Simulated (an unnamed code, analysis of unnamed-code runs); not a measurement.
# Preparing MgF2 (P4_2/mnm) as a host crystal

Aim: the runs on the perfect crystal MgF2 (P4_2/mnm) that a defect calculation needs first.

Calculated with the unnamed code; plane-wave PAW DFT, PBEsol; single point of the host's primitive cell on a dense mesh, in the first sound run; inputs show where later runs differ.

The structure was built from a prototype and need not be the compound's stable phase.

### Step 1. The structure

The structure is tetragonal, space group P4_2/mnm (No. 136). The conventional cell has a = 4.639 Å, b = 4.639 Å, c = 3.062 Å, α = 90.00°, β = 90.00°, γ = 90.00°. Mg has 6 F at 1.99 to 2.00 Å nearest. Nearest to F lie 3 Mg at 1.99 to 2.00 Å. Farther neighbours and most contacts between anions are not listed.

### Step 2. Primitive cell on a dense mesh

A dense mesh gives the host's converged energy, against which the supercell's sampling is tested.

The input, dense/input.yaml:

```yaml
crystal:
  lattice:
    - [4.6385155, 0.0, 0.0]
    - [0.0, 4.6385155, 0.0]
    - [0.0, 0.0, 3.0623508]
  atoms:
    - { symbol: Mg, position: [0.0, 0.0, 0.0] }
    - { symbol: Mg, position: [0.5, 0.5, 0.5] }
    - { symbol: F, position: [0.3033804, 0.3033804, 0.0] }
    - { symbol: F, position: [0.6966196, 0.6966196, 0.0] }
    - { symbol: F, position: [0.1966196, 0.8033804, 0.5] }
    - { symbol: F, position: [0.8033804, 0.1966196, 0.5] }
basis:
  ecutwfc: 420
  xc_grid: 2
hamiltonian:
  xc: pbesol
kpoints:
  mp_grid: { grid: [6, 6, 9] }
scf:
  occupations: { method: fermi_dirac, width: 0.01 }
  max_iter: 80
```

Launch:

```bash
> dft run input.yaml --threads 4 --pin off --max-ram 14131MiB --backend cpu --events-out ev --progress --plain --runs-dir out
```

Numbers of over 12 decimals in the logs are rounded to 6 here.

The log of the run:

```text
Engine: dft, aarch64-unknown-linux-gnu
Pseudopotentials: kind: paw
Pseudopotential: Mg, paw, valence charge 10, recommended cutoff 420 eV (normal), Mg.paw
Pseudopotential: F, paw, valence charge 7, recommended cutoff 420 eV (normal), F.paw
Functional definition: PBEsol
  exchange = pbesol_x
  correlation = pbesol_c
Crystal: 6 atoms, lattice volume = 65.889 Å³
Basis set: ecut = 420 eV, 1259 PW (Γ), exchange–correlation on 64×64×48 points (8 copies of the dense FFT grid, shifted against one another)
Bands: 30, of which v1, the nominal top of the filled ones, is band 24 counted from 1 (23 counted from 0)
Symmetry: 16 space group operations
Space group: P42/mnm (ITA 136), of the structure as read, at distance tolerance 4.0e-5 Å
k-points: 50 of 324
Non-local potential: Mg, projectors of the file, l = 0: 3, l = 1: 2, l = 2: 1
Non-local potential: F, projectors of the file, l = 0: 2, l = 1: 2, l = 2: 1
PAW form: soft (Blöchl's): semilocal exchange-correlation on the pseudo side does not see the compensation charge
PAW frozen core: Mg, regenerated for the run's functional, and the local potential with it (the file was generated under x = pbe(κ = 0.804, μ = 0.219515), c = pbe(β = 0.066725))
PAW frozen core: F, regenerated for the run's functional, and the local potential with it (the file was generated under x = pbe(κ = 0.804, μ = 0.219515), c = pbe(β = 0.066725))
PAW one-centre angular grid: Mg, 110 points (default); XC on 64 Gauss nodes
PAW one-centre angular grid: F, 110 points (default); XC on 64 Gauss nodes
Initial density: superposition of atomic densities (neutral atoms: chi_scale 0, normalization atom), corrected by the library's trained network
Initial wavefunctions: pseudopotential atomic-orbital guess
Functional: x = pbesol(κ = 0.804, μ = 0.123457), c = pbesol(β = 0.046)
SCF iter   1: F=—  HF=-7035.918955 eV  |F-HF|=—  |Δ(HF+E_count)|=         —  Δρ=1.45e-2  dr2=8.30e-2  ethr=1.77e-3  ⟨swp⟩=6.2  Hψ=6900  notcnv=0
preconditioner: auto → Resta (q_TF=auto, 2.588 Å⁻¹)  ε∞=2.8  [insulator: Δε(μ)=6.733 eV  Ē_g=19.326 eV  σ=0.010 eV  W_gap=1.00  n_scr=18 (ndim 8)  ℏωp=25.9 eV  f_vac=0.094  D(μ)=0.00/eV (n_scr^D=0)  ε∞_Penn≈2.8]
SCF iter   2: F=—  HF=-7035.892250 eV  |F-HF|=—  |Δ(HF+E_count)|=   2.67e-2  Δρ=2.00e-3  dr2=7.93e-4  ethr=1.73e-4  ⟨swp⟩=2.1  Hψ=2784  notcnv=0  defer=90
SCF iter   3: F=—  HF=-7035.892165 eV  |F-HF|=—  |Δ(HF+E_count)|=   8.49e-5  Δρ=8.00e-4  dr2=2.51e-4  ethr=1.65e-6  ⟨swp⟩=2.0  Hψ=2702  notcnv=0  defer=40
automatic band count: iteration 3 solves 29 bands in place of 30: the levels show a gap, and the empty bands left out lie too high to hold charge; the band table lists the bands solved (type scf.n_extra_bands for more)
SCF iter   4: F=—  HF=-7035.892233 eV  |F-HF|=—  |Δ(HF+E_count)|=   6.72e-5  Δρ=2.57e-4  dr2=2.64e-5  ethr=5.22e-7  ⟨swp⟩=1.3  Hψ=1469  notcnv=0  defer=40
SCF iter   5: F=—  HF=-7035.892267 eV  |F-HF|=—  |Δ(HF+E_count)|=   3.44e-5  Δρ=3.59e-5  dr2=6.02e-7  ethr=5.49e-8  ⟨swp⟩=3.1  Hψ=3003  notcnv=0  defer=40
SCF iter   6: F=-7035.892268 eV  HF=-7035.892268 eV  |F-HF|=2.24e-9  |Δ(HF+E_count)|=   5.15e-7  Δρ=4.63e-6  dr2=1.28e-8  ethr=2.08e-10  ⟨swp⟩=3.0  Hψ=3231  notcnv=0
SCF 1 converged in 6 iterations: F = -7035.892268 eV  dr2 = 1.28e-8
  greatest PAW one-centre occupation: 1.000 electrons in one spin orbital (limit 2), on the Mg atom at site 1 (counted from 0), in its partial waves of l = 0
SCF converged after 6 iterations
Free energy (F): -7035.892268 eV
Harris-Foulkes:  -7035.892268 eV  (|F-HF|=2.24e-9)
Internal energy: -7035.892268 eV  (E = F + TS)
E sigma→0 (E₀):  -7035.892268 eV
Fermi energy:    5.703054 eV
--- Per-component energies (eV) ---
  E_band       = -822.297863
  E_kinetic    = 984.005162
  E_local      = -5319.166808  (includes V_loc(G=0)·N_el)
  E_nonlocal   = 486.675023
  E_hartree    = 1913.513870
  E_xc         = -374.660116
  E_vxc        = -483.742466  (∫ρ·V_xc dr)
  E_paw        = -1337.812745  (= ΣΔE_a)
  E_vpaw       = -317.106610  (= ΣTr[D̂ρ^β])
  E_aug_tail   = 0.008249  (compensation charges beyond the density's cutoff)
  E_ewald      = -3388.742397
  E_core_change = 0.287495  (= ΣΔE_core)
  E_smearing   = -0.000000  (= −TS)
  E_closure    = -0.000000  (closes the sum)
  Σ components = -7035.892268   (vs F -7035.892268, Δ=0.00e0)
```

Elapsed: 1.6 s, on 4 threads of Arm Neoverse V1, shared host; peak memory 0.36 GiB.

Reading the cycles: dr2 is the Hartree energy of the density residual (eV), the measure of convergence; HF is the Harris–Foulkes estimate of the energy, which meets the free energy F at convergence.

### Step 3. Self-consistent run

This step: plane-wave PAW DFT, PBEsol; single point of the defect-free supercell, a test of its k-points (unnamed code).

System of this step: MgF2 (P4_2/mnm). The cell holds 96 atoms: 32 Mg and 64 F. Its edges and angles: a = 11.116 Å, b = 11.116 Å, c = 13.120 Å, α = 53.8°, β = 53.8°, γ = 72.3°.

The input, pristine.sampling/input.yaml:

```yaml
crystal:
  lattice:
    - [0.0, 9.277031, 6.1247016]
    - [9.277031, 0.0, 6.1247016]
    - [9.277031, 9.277031, 0.0]
  atoms:
    - { symbol: Mg, position: [0.0, 0.0, 0.0] }
    - { symbol: Mg, position: [0.25, 0.25, 0.25] }
    - { symbol: Mg, position: [0.125, 0.125, 0.125] }
    - { symbol: Mg, position: [0.375, 0.375, 0.375] }
    - { symbol: F, position: [0.0, 0.0, 0.1516902] }
    - { symbol: F, position: [0.25, 0.25, 0.4016902] }
    - { symbol: F, position: [0.0, 0.0, 0.3483098] }
    - { symbol: F, position: [0.25, 0.25, 0.0983098] }
    - { symbol: F, position: [0.0266902, 0.2233098, 0.375] }
    - { symbol: F, position: [0.2766902, 0.4733098, 0.125] }
    - { symbol: F, position: [0.2233098, 0.0266902, 0.375] }
    - { symbol: F, position: [0.4733098, 0.2766902, 0.125] }
    - { symbol: Mg, position: [0.0, 0.0, 0.5] }
    - { symbol: Mg, position: [0.25, 0.25, 0.75] }
    - { symbol: Mg, position: [0.125, 0.125, 0.625] }
    - { symbol: Mg, position: [0.375, 0.375, 0.875] }
    - { symbol: F, position: [0.0, 0.0, 0.6516902] }
    - { symbol: F, position: [0.25, 0.25, 0.9016902] }
    - { symbol: F, position: [0.0, 0.0, 0.8483098] }
    - { symbol: F, position: [0.25, 0.25, 0.5983098] }
    - { symbol: F, position: [0.0266902, 0.2233098, 0.875] }
    - { symbol: F, position: [0.2766902, 0.4733098, 0.625] }
    - { symbol: F, position: [0.2233098, 0.0266902, 0.875] }
    - { symbol: F, position: [0.4733098, 0.2766902, 0.625] }
    - { symbol: Mg, position: [0.0, 0.5, 0.0] }
    - { symbol: Mg, position: [0.25, 0.75, 0.25] }
    - { symbol: Mg, position: [0.125, 0.625, 0.125] }
    - { symbol: Mg, position: [0.375, 0.875, 0.375] }
    - { symbol: F, position: [0.0, 0.5, 0.1516902] }
    - { symbol: F, position: [0.25, 0.75, 0.4016902] }
[... 60 atom lines left out ...]
    - { symbol: F, position: [0.5, 0.5, 0.8483098] }
    - { symbol: F, position: [0.75, 0.75, 0.5983098] }
    - { symbol: F, position: [0.5266902, 0.7233098, 0.875] }
    - { symbol: F, position: [0.7766902, 0.9733098, 0.625] }
    - { symbol: F, position: [0.7233098, 0.5266902, 0.875] }
    - { symbol: F, position: [0.9733098, 0.7766902, 0.625] }
basis:
  ecutwfc: 420
  xc_grid: 2
hamiltonian:
  xc: pbesol
kpoints:
  mp_grid: { grid: [1, 1, 1] }
scf:
  occupations: { method: fermi_dirac, width: 0.01 }
  max_iter: 80
```

The log of the run:

```text
[...]
Crystal: 96 atoms, lattice volume = 1054.224 Å³
Basis set: ecut = 420 eV, 20585 PW (Γ), exchange–correlation on 150×150×180 points (8 copies of the dense FFT grid, shifted against one another)
Bands: 480, of which v1, the nominal top of the filled ones, is band 384 counted from 1 (383 counted from 0)
Symmetry: 256 space group operations
[...]
k-points: 1
[...]
SCF iter   1: F=—  HF=-112574.610951 eV  |F-HF|=—  |Δ(HF+E_count)|=         —  Δρ=1.44e-2  dr2=1.30e0  ethr=1.77e-3  ⟨swp⟩=6.0  Hψ=2037  notcnv=0  defer=10
[...]
SCF iter   6: F=-112574.197973 eV  HF=-112574.197973 eV  |F-HF|=1.10e-7  |Δ(HF+E_count)|=   7.90e-6  Δρ=3.22e-6  dr2=1.33e-7  ethr=1.30e-10  ⟨swp⟩=3.0  Hψ=1089  notcnv=0
SCF 1 converged in 6 iterations: F = -112574.197973 eV  dr2 = 1.33e-7
[...]
SCF converged after 6 iterations
Free energy (F): -112574.197973 eV
[...]
Internal energy: -112574.197973 eV  (E = F + TS)
E sigma→0 (E₀):  -112574.197973 eV
Fermi energy:    5.704603 eV
[...]
```

The job ended after 16 s (4 threads; peak memory 1.6 GiB; 51 s of CPU time).

This step gave:

```
energy over dense mesh : 8.16e-4 eV/atom
```

### Step 4. Defect free supercell relaxed from its symmetric sites

This cell, the one that will hold the defects, is built from the relaxed host. Its coarser k-points can move the atoms a little, so it is relaxed from the symmetric sites, as the reference for the test of stability.

This step: plane-wave PAW DFT, PBEsol; relaxation of the defect-free supercell from its symmetric sites (unnamed code).

pristine.symmetric/input.yaml, as its differences from pristine.sampling/input.yaml of step 3:

```diff
@@ -53 +53,12 @@
   max_iter: 80
+output:
+  forces: true
+relax:
+  f_tol: 0.01
+  max_steps: 60
+  escape_saddle: false
+checkpoint:
+  write: "../pristine.symmetric.run"
+  compress: false
+  write_wavefunctions: false
+  write_every: 100000
```

The log of the run:

```text
[... repeated set-up lines and file paths are left out, and long positions are rounded to six places ...]
[...]
Crystal: 96 atoms, lattice volume = 1054.224 Å³
Basis set: ecut = 420 eV, 20585 PW (Γ), exchange–correlation on 150×150×180 points (8 copies of the dense FFT grid, shifted against one another)
Bands: 480, of which v1, the nominal top of the filled ones, is band 384 counted from 1 (383 counted from 0)
Symmetry: 256 space group operations
[...]
k-points: 1
[...]
SCF iter   1: F=—  HF=-112574.610950 eV  |F-HF|=—  |Δ(HF+E_count)|=         —  Δρ=1.44e-2  dr2=1.30e0  ethr=1.77e-3  ⟨swp⟩=6.0  Hψ=2037  notcnv=0  defer=11
[...]
SCF iter   6: F=-112574.197973 eV  HF=-112574.197973 eV  |F-HF|=1.11e-7  |Δ(HF+E_count)|=   7.90e-6  Δρ=3.21e-6  dr2=1.32e-7  ethr=3.26e-10  ⟨swp⟩=4.0  Hψ=1428  notcnv=0
SCF 1 converged in 6 iterations: F = -112574.197973 eV  dr2 = 1.32e-7
[...]
relax step   1: F+E_penalty+E_count = -112574.19797344 eV  Δ(F+E_penalty+E_count) = +0.000e0 eV  max|allowed force component| = 3.032e-3 eV/Å  Δτ_max = 0.0000 Å  (6 SCF iters, dr2 threshold 2.50e-6 eV, accepted)
[...]
iter 1 solved again at ethr=1.73e-11 eV; its pass at ethr=3.10e-3 eV (dr2=1.33e-7 eV) is discarded
[...]
SCF iter   2: F=-112574.197973 eV  HF=-112574.197973 eV  |F-HF|=5.45e-8  |Δ(HF+E_count)|=   5.99e-8  Δρ=2.03e-6  dr2=6.11e-8  ethr=1.30e-11  ⟨swp⟩=2.0  Hψ=1113  notcnv=0
SCF 2 converged in 2 iterations: F = -112574.197973 eV  dr2 = 6.11e-8
relax step   2: F+E_penalty+E_count = -112574.19797345 eV  Δ(F+E_penalty+E_count) = -9.197e-9 eV  max|allowed force component| = 3.033e-3 eV/Å  Δτ_max = 0.0000 Å  (2 SCF iters, accepted)
SCF converged after 2 iterations
Free energy (F): -112574.197973 eV
[...]
Internal energy: -112574.197973 eV  (E = F + TS)
E sigma→0 (E₀):  -112574.197973 eV
Fermi energy:    5.704601 eV
[...]
--- Forces (eV/Å), atoms counted from 1 ---
  atom   1  Mg     0.00000000    -0.00000000    -0.00000000
  atom   2  Mg     0.00000000    -0.00000000    -0.00000000
  atom   3  Mg     0.00000000     0.00000000    -0.00000000
  atom   4  Mg     0.00000000     0.00000000    -0.00000000
  atom   5  F      0.00303310     0.00303310    -0.00000000
  atom   6  F      0.00303310     0.00303310    -0.00000000
  atom   7  F     -0.00303310    -0.00303310    -0.00000000
  atom   8  F     -0.00303310    -0.00303310     0.00000000
  atom   9  F     -0.00303310     0.00303310    -0.00000000
  atom  10  F     -0.00303310     0.00303310     0.00000000
  atom  11  F      0.00303310    -0.00303310     0.00000000
  atom  12  F      0.00303310    -0.00303310    -0.00000000
  atom  13  Mg     0.00000000     0.00000000    -0.00000000
  atom  14  Mg     0.00000000    -0.00000000     0.00000000
  atom  15  Mg     0.00000000     0.00000000    -0.00000000
  atom  16  Mg     0.00000000     0.00000000    -0.00000000
  atom  17  F      0.00303310     0.00303310     0.00000000
  atom  18  F      0.00303310     0.00303310    -0.00000000
  atom  19  F     -0.00303310    -0.00303310    -0.00000000
  atom  20  F     -0.00303310    -0.00303310     0.00000000
  atom  21  F     -0.00303310     0.00303310    -0.00000000
  atom  22  F     -0.00303310     0.00303310     0.00000000
  atom  23  F      0.00303310    -0.00303310     0.00000000
  atom  24  F      0.00303310    -0.00303310    -0.00000000
  atom  25  Mg     0.00000000     0.00000000    -0.00000000
  atom  26  Mg     0.00000000    -0.00000000    -0.00000000
  atom  27  Mg     0.00000000     0.00000000     0.00000000
  atom  28  Mg     0.00000000     0.00000000    -0.00000000
  atom  29  F      0.00303310     0.00303310    -0.00000000
  atom  30  F      0.00303310     0.00303310     0.00000000
  atom  31  F     -0.00303310    -0.00303310    -0.00000000
  atom  32  F     -0.00303310    -0.00303310    -0.00000000
  atom  33  F     -0.00303310     0.00303310    -0.00000000
  atom  34  F     -0.00303310     0.00303310     0.00000000
  atom  35  F      0.00303310    -0.00303310     0.00000000
  atom  36  F      0.00303310    -0.00303310    -0.00000000
  atom  37  Mg     0.00000000     0.00000000    -0.00000000
  atom  38  Mg     0.00000000     0.00000000     0.00000000
  atom  39  Mg     0.00000000     0.00000000     0.00000000
  atom  40  Mg     0.00000000     0.00000000    -0.00000000
[...]
atom  85  Mg     0.00000000    -0.00000000    -0.00000000
  atom  86  Mg     0.00000000     0.00000000    -0.00000000
  atom  87  Mg     0.00000000     0.00000000     0.00000000
  atom  88  Mg     0.00000000     0.00000000     0.00000000
  atom  89  F      0.00303310     0.00303310     0.00000000
  atom  90  F      0.00303310     0.00303310    -0.00000000
  atom  91  F     -0.00303310    -0.00303310    -0.00000000
  atom  92  F     -0.00303310    -0.00303310    -0.00000000
  atom  93  F     -0.00303310     0.00303310    -0.00000000
  atom  94  F     -0.00303310     0.00303310    -0.00000000
  atom  95  F      0.00303310    -0.00303310     0.00000000
  atom  96  F      0.00303310    -0.00303310     0.00000000
  max |Σ_I F_I| component: 2.52e-17 eV/Å
--- Relaxed structure (2 steps of the walk, 2 accepted, 0 SCFs on fresh bases) ---
  F+E_penalty+E_count = -112574.19797345 eV   max|allowed force component| = 3.033e-3 eV/Å
  atoms:
    - { symbol: Mg, position: [0.0, 0.0, 0.0] }
    - { symbol: Mg, position: [0.250000, 0.250000, 0.250000] }
    - { symbol: Mg, position: [0.125000, 0.125000, 0.125000] }
    - { symbol: Mg, position: [0.375000, 0.375000, 0.375000] }
    - { symbol: F, position: [0.0, 0.0, 0.151690] }
    - { symbol: F, position: [0.250000, 0.250000, 0.401690] }
    - { symbol: F, position: [0.0, 0.0, 0.348310] }
    - { symbol: F, position: [0.250000, 0.250000, 0.0983098] }
    - { symbol: F, position: [0.026690, 0.2233098, 0.375] }
    - { symbol: F, position: [0.276690, 0.473310, 0.125000] }
    - { symbol: F, position: [0.2233098, 0.026690, 0.375] }
    - { symbol: F, position: [0.473310, 0.276690, 0.125000] }
    - { symbol: Mg, position: [0.0, 0.0, 0.5] }
    - { symbol: Mg, position: [0.250000, 0.250000, 0.75] }
    - { symbol: Mg, position: [0.125000, 0.125000, 0.625000] }
    - { symbol: Mg, position: [0.375000, 0.375000, 0.875000] }
    - { symbol: F, position: [0.0, 0.0, 0.6516902] }
    - { symbol: F, position: [0.250000, 0.250000, 0.9016902] }
    - { symbol: F, position: [0.0, 0.0, 0.848310] }
    - { symbol: F, position: [0.250000, 0.250000, 0.5983098] }
    - { symbol: F, position: [0.026690, 0.223310, 0.875000] }
    - { symbol: F, position: [0.276690, 0.4733098, 0.625000] }
    - { symbol: F, position: [0.223310, 0.026690, 0.875000] }
    - { symbol: F, position: [0.4733098, 0.276690, 0.625000] }
    - { symbol: Mg, position: [5.551115123125783e-17, 0.5, -5.551115123125783e-17] }
    - { symbol: Mg, position: [0.250000, 0.750000, 0.250000] }
    - { symbol: Mg, position: [0.125000, 0.625000, 0.125000] }
    - { symbol: Mg, position: [0.375, 0.875000, 0.375000] }
    - { symbol: F, position: [0.0, 0.500000, 0.1516902] }
    - { symbol: F, position: [0.250000, 0.75, 0.401690] }
    - { symbol: F, position: [5.551115123125783e-17, 0.5, 0.348310] }
    - { symbol: F, position: [0.250000, 0.750000, 0.098310] }
    - { symbol: F, position: [0.026690, 0.7233098, 0.375000] }
    - { symbol: F, position: [0.276690, 0.973310, 0.125000] }
    - { symbol: F, position: [0.223310, 0.526690, 0.375000] }
    - { symbol: F, position: [0.473310, 0.776690, 0.125000] }
    - { symbol: Mg, position: [5.551115123125783e-17, 0.5, 0.500000] }
    - { symbol: Mg, position: [0.250000, 0.750000, 0.750000] }
    - { symbol: Mg, position: [0.125000, 0.625000, 0.625000] }
    - { symbol: Mg, position: [0.375000, 0.875000, 0.875000] }
    - { symbol: F, position: [5.551115123125783e-17, 0.5, 0.6516902] }
    - { symbol: F, position: [0.250000, 0.750000, 0.901690] }
    - { symbol: F, position: [0.0, 0.500000, 0.848310] }
    - { symbol: F, position: [0.250000, 0.75, 0.598310] }
    - { symbol: F, position: [0.026690, 0.7233098, 0.875000] }
    - { symbol: F, position: [0.276690, 0.973310, 0.625000] }
    - { symbol: F, position: [0.223310, 0.5266902, 0.875000] }
    - { symbol: F, position: [0.4733098, 0.776690, 0.625000] }
    - { symbol: Mg, position: [0.5, 5.551115123125783e-17, -5.551115123125783e-17] }
    - { symbol: Mg, position: [0.750000, 0.250000, 0.250000] }
    - { symbol: Mg, position: [0.625000, 0.125000, 0.125000] }
    - { symbol: Mg, position: [0.875000, 0.375, 0.375000] }
    - { symbol: F, position: [0.500000, 0.0, 0.1516902] }
    - { symbol: F, position: [0.75, 0.250000, 0.401690] }
    - { symbol: F, position: [0.5, 5.551115123125783e-17, 0.348310] }
    - { symbol: F, position: [0.750000, 0.250000, 0.098310] }
    - { symbol: F, position: [0.526690, 0.223310, 0.375000] }
    - { symbol: F, position: [0.776690, 0.473310, 0.125000] }
    - { symbol: F, position: [0.7233098, 0.026690, 0.375000] }
    - { symbol: F, position: [0.973310, 0.276690, 0.125000] }
    - { symbol: Mg, position: [0.5, 5.551115123125783e-17, 0.500000] }
    - { symbol: Mg, position: [0.750000, 0.250000, 0.750000] }
    - { symbol: Mg, position: [0.625000, 0.125000, 0.625000] }
    - { symbol: Mg, position: [0.875000, 0.375000, 0.875000] }
[...]
- { symbol: Mg, position: [0.500000, 0.500000, -1.1102230246251565e-16] }
    - { symbol: Mg, position: [0.750000, 0.750000, 0.250000] }
    - { symbol: Mg, position: [0.625000, 0.625000, 0.125] }
    - { symbol: Mg, position: [0.875000, 0.875000, 0.375000] }
[...]
- { symbol: F, position: [0.526690, 0.7233098, 0.375000] }
    - { symbol: F, position: [0.776690, 0.973310, 0.125000] }
    - { symbol: F, position: [0.7233098, 0.526690, 0.375000] }
    - { symbol: F, position: [0.973310, 0.776690, 0.125000] }
    - { symbol: Mg, position: [0.500000, 0.500000, 0.500000] }
    - { symbol: Mg, position: [0.750000, 0.750000, 0.750000] }
    - { symbol: Mg, position: [0.625000, 0.625000, 0.625000] }
    - { symbol: Mg, position: [0.875000, 0.875000, 0.875000] }
    - { symbol: F, position: [0.500000, 0.500000, 0.651690] }
    - { symbol: F, position: [0.750000, 0.750000, 0.901690] }
    - { symbol: F, position: [0.500000, 0.500000, 0.848310] }
    - { symbol: F, position: [0.750000, 0.750000, 0.598310] }
    - { symbol: F, position: [0.526690, 0.723310, 0.875000] }
    - { symbol: F, position: [0.776690, 0.973310, 0.625000] }
    - { symbol: F, position: [0.723310, 0.526690, 0.875000] }
    - { symbol: F, position: [0.973310, 0.776690, 0.625000] }
```

The job ended after 20 s (4 threads; peak memory 1.6 GiB).

No atom moved by 0.005 Å in the relaxation.

(Continued in part 2 of 2.)

[Logs are printed without paths, hosts, clocks, repeated set-up lines and the standing remarks that a program may print on its own settings, such as how far it seeks lower states.]

[Hosts, paths, dates, database ids (printed as entryN), source tags and the programs' standing remarks are cut or masked in the printed files.]

[Runs of the host that timed out are not shown.]

[For some hosts the program warned that the k-mesh of the response run may be too coarse for force constants and the static dielectric constant; such warnings are not always shown.]
